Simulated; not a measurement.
# Calculated records

## Slab bands of Ag(111)-(√3×√3)R30°-Pb surface alloy

The cell holds 15 atoms: 14 Ag and 1 Pb. Cell: a = 5.009 Å, b = 5.009 Å, c = 28.045 Å, α = 90.0°, β = 90.0°, γ = 60.0°. Vacuum lies along c.

| Item | Value |
| --- | --- |
| method | plane-wave DFT, PBE, built-in PAW (and 2 further levels or steps) |
| program | unnamed code |
| settings of one run | cutoff 420 eV, 12×12×1 k-mesh, Fermi-Dirac occupations, smearing width 0.05 eV, surface Ag(111)-(√3×√3)R30°-Pb surface alloy, PAW set soft 2 |
| cost | 5 runs, 37 min in all on 4 threads of Intel Xeon 6975P-C (Granite Rapids), shared host (the runs of this entry) |
| notes | The program’s warnings: xc potential rough in thin density. The in-plane lattice is held at a typed value, so part of the relaxation answers the strain against the functional’s own lattice constant. Image-potential states are missing at this level, since the potential falls off too fast in the vacuum. |
| work function, upper face | 3.93 eV |
| work function, lower face | 4.47 eV |
| largest split over 2k that stays linear in k | 3.07 eV Å |

No level at the symmetry points, from 3 eV under the Fermi level to 2.0 eV over it, passes the bound for weight on the outer layers. The strongest linear splitting near the zone centre, 3.07 eV·Å, belongs to the levels at 1.45 eV.

[Hosts, paths, dates, database ids (printed as entryN), source tags and the programs' standing remarks are cut or masked in the printed files.]

[Maps of the electrostatic potential energy from the program leave out the sawtooth potential of an applied field or a dipole correction, so their vacuum need not be flat; planar profiles and work functions include it.]
